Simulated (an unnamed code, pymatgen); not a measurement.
# Powder patterns of EuIn₂N₂ with pymatgen

Wanted: positions, intensities and indices of the lines of EuIn2N2. The structure is made up (other elements in a known structure type) and was relaxed with DFT (PBE) in that symmetry; it need not be stable.

Library: pymatgen 2026.9.24; kinematic powder X-ray diffraction, neutral independent atoms without anomalous dispersion, Lorentz-polarisation factor of an unpolarised beam without monochromator.

## Run 1: Mo Kα (mean) X-rays, λ = 0.71073 Å

File sample.cif:

```cif
data_sample
_cell_length_a 5.82512
_cell_length_b 5.82981
_cell_length_c 11.63424
_cell_angle_alpha 90.0000
_cell_angle_beta 90.0000
_cell_angle_gamma 90.0000
_space_group_name_H-M_alt 'Fmmm'
_space_group_IT_number 69
loop_
_space_group_symop_operation_xyz
  'x,y,z'
  '-x,-y,-z'
  '-x,-y,z'
  'x,y,-z'
  'x,-y,-z'
  '-x,y,z'
  '-x,y,-z'
  'x,-y,z'
  'x+1/2,y,z+1/2'
  '-x+1/2,-y,-z+1/2'
  '-x+1/2,-y,z+1/2'
  'x+1/2,y,-z+1/2'
  'x+1/2,-y,-z+1/2'
  '-x+1/2,y,z+1/2'
  '-x+1/2,y,-z+1/2'
  'x+1/2,-y,z+1/2'
  'x+1/2,y+1/2,z'
  '-x+1/2,-y+1/2,-z'
  '-x+1/2,-y+1/2,z'
  'x+1/2,y+1/2,-z'
  'x+1/2,-y+1/2,-z'
  '-x+1/2,y+1/2,z'
  '-x+1/2,y+1/2,-z'
  'x+1/2,-y+1/2,z'
  'x,y+1/2,z+1/2'
  '-x,-y+1/2,-z+1/2'
  '-x,-y+1/2,z+1/2'
  'x,y+1/2,-z+1/2'
  'x,-y+1/2,-z+1/2'
  '-x,y+1/2,z+1/2'
  '-x,y+1/2,-z+1/2'
  'x,-y+1/2,z+1/2'
loop_
_atom_site_label
_atom_site_type_symbol
_atom_site_fract_x
_atom_site_fract_y
_atom_site_fract_z
_atom_site_occupancy
  Eu1 Eu 0.000000 0.000000 0.000000 1
  In1 In 0.750000 0.750000 0.250000 1
  N1 N 0.500000 0.000000 0.14678 1
```

File run.py:

```python
from pymatgen.analysis.diffraction.xrd import XRDCalculator
from pymatgen.core import Structure

s = Structure.from_file("sample.cif")
print(s.composition.formula, "|", len(s), "sites | density %.3f g/cm^3" % s.density)
calc = XRDCalculator(wavelength="MoKa")
pat = calc.get_pattern(s, two_theta_range=(0, 30))
print("2theta      d       I   hkl x multiplicity")
for tt, d, i, hkls in zip(pat.x, pat.d_hkls, pat.y, pat.hkls):
    if i >= 1:
        print("%7.3f %7.4f %7.2f  " % (tt, d, i) + " ".join("(" + " ".join(map(str, h["hkl"])) + ")x%d" % h["multiplicity"] for h in hkls))
```

```console
$ python run.py
```

```text
Eu4 In8 N8 | 20 sites | density 6.886 g/cm^3
2theta      d       I   hkl x multiplicity
  7.005  5.8171   20.17  (0 0 2)x2
 10.499  3.8842   65.91  (1 1 1)x8
 14.005  2.9149    1.32  (0 2 0)x2
 14.016  2.9126    1.31  (2 0 0)x2
 14.036  2.9086   60.45  (0 0 4)x2
 14.458  2.8241   54.60  (1 1 3)x8
 15.675  2.6060  100.00  (0 2 2)x4
 15.685  2.6044   99.83  (2 0 2)x4
 19.864  2.0603   62.29  (2 2 0)x4
 19.878  2.0589    3.75  (0 2 4)x4
 19.886  2.0581    3.75  (2 0 4)x4
 20.203  2.0261   17.06  (1 1 5)x8
 21.087  1.9421    4.61  (2 2 2)x8
 22.511  1.8207   10.10  (1 3 1)x8
 22.525  1.8195   10.08  (3 1 1)x8
 24.405  1.6812   55.16  (2 2 4)x8
 24.649  1.6649   12.09  (1 3 3)x8
 24.662  1.6640   12.07  (3 1 3)x8
 25.431  1.6145   29.23  (0 2 6)x4
 25.438  1.6141   29.20  (2 0 6)x4
 26.659  1.5414    5.63  (1 1 7)x8
 28.225  1.4575   10.90  (0 4 0)x2
 28.248  1.4563   10.87  (4 0 0)x2
 28.288  1.4543   10.25  (0 0 8)x2
 28.475  1.4449    6.33  (1 3 5)x8
 28.487  1.4443    6.32  (3 1 5)x8
```

Run time: 1.3 s on 4 threads of Intel(R) Xeon(R) Platinum 8488C (Sapphire Rapids), on a shared host, peak memory 0.15 GiB.

26 lines are printed; the strongest is 022 at 15.68° (d = 2.606 Å).

## Run 2

File run.py:

```python
from pymatgen.analysis.diffraction.xrd import XRDCalculator
from pymatgen.io.cif import CifParser

s = CifParser("sample.cif", occupancy_tolerance=1.01).parse_structures(primitive=False)[0]
print(s.composition.formula, "|", len(s), "sites | density %.3f g/cm^3" % s.density)
calc = XRDCalculator(wavelength="CoKa", debye_waller_factors={"Eu": 40.0, "In": 40.0, "N": 40.0})
pat = calc.get_pattern(s, two_theta_range=(10, 75))
print("2theta      d       I   hkl x multiplicity")
for tt, d, i, hkls in zip(pat.x, pat.d_hkls, pat.y, pat.hkls):
    if i >= 1:
        print("%7.3f %7.4f %7.2f  " % (tt, d, i) + " ".join("(" + " ".join(map(str, h["hkl"])) + ")x%d" % h["multiplicity"] for h in hkls))
```

```console
$ python run.py
```

```text
Eu4 In8 N8 | 20 sites | density 6.886 g/cm^3
2theta      d       I   hkl x multiplicity
 17.704  5.8171   66.16  (0 0 2)x2
 26.648  3.8842  100.00  (1 1 1)x8
 35.848  2.9086   30.89  (0 0 4)x2
 36.959  2.8241   24.01  (1 1 3)x8
 40.179  2.6060   27.83  (0 2 2)x4
 40.206  2.6044   27.68  (2 0 2)x4
 51.502  2.0603    2.75  (2 2 0)x4
```

It took 1.2 s on 4 threads of Intel(R) Xeon(R) Platinum 8488C (Sapphire Rapids) (shared host), peak memory 0.19 GiB.

What went wrong?

The fault: Debye-Waller factor far too large. B = 40 Å² means r.m.s. displacements of 0.71 Å, past melting; high-angle lines vanish. This output isn't the pattern of the compound under the conditions meant.

**Reading.** The cell of run 1 is orthorhombic, Fmmm. All indices obey h, k, l all odd or all even, so the lattice is face-centred (F). The space group sets no further condition on zones or rows. Absences alone leave F222, F2mm, Fm2m, Fmm2 and Fmmm; intensities must choose among them.

[Logs are printed without paths, hosts, clocks, repeated set-up lines and the standing remarks that a program may print on its own settings, such as how far it seeks lower states.]

[A formula made up here can match a known compound.]
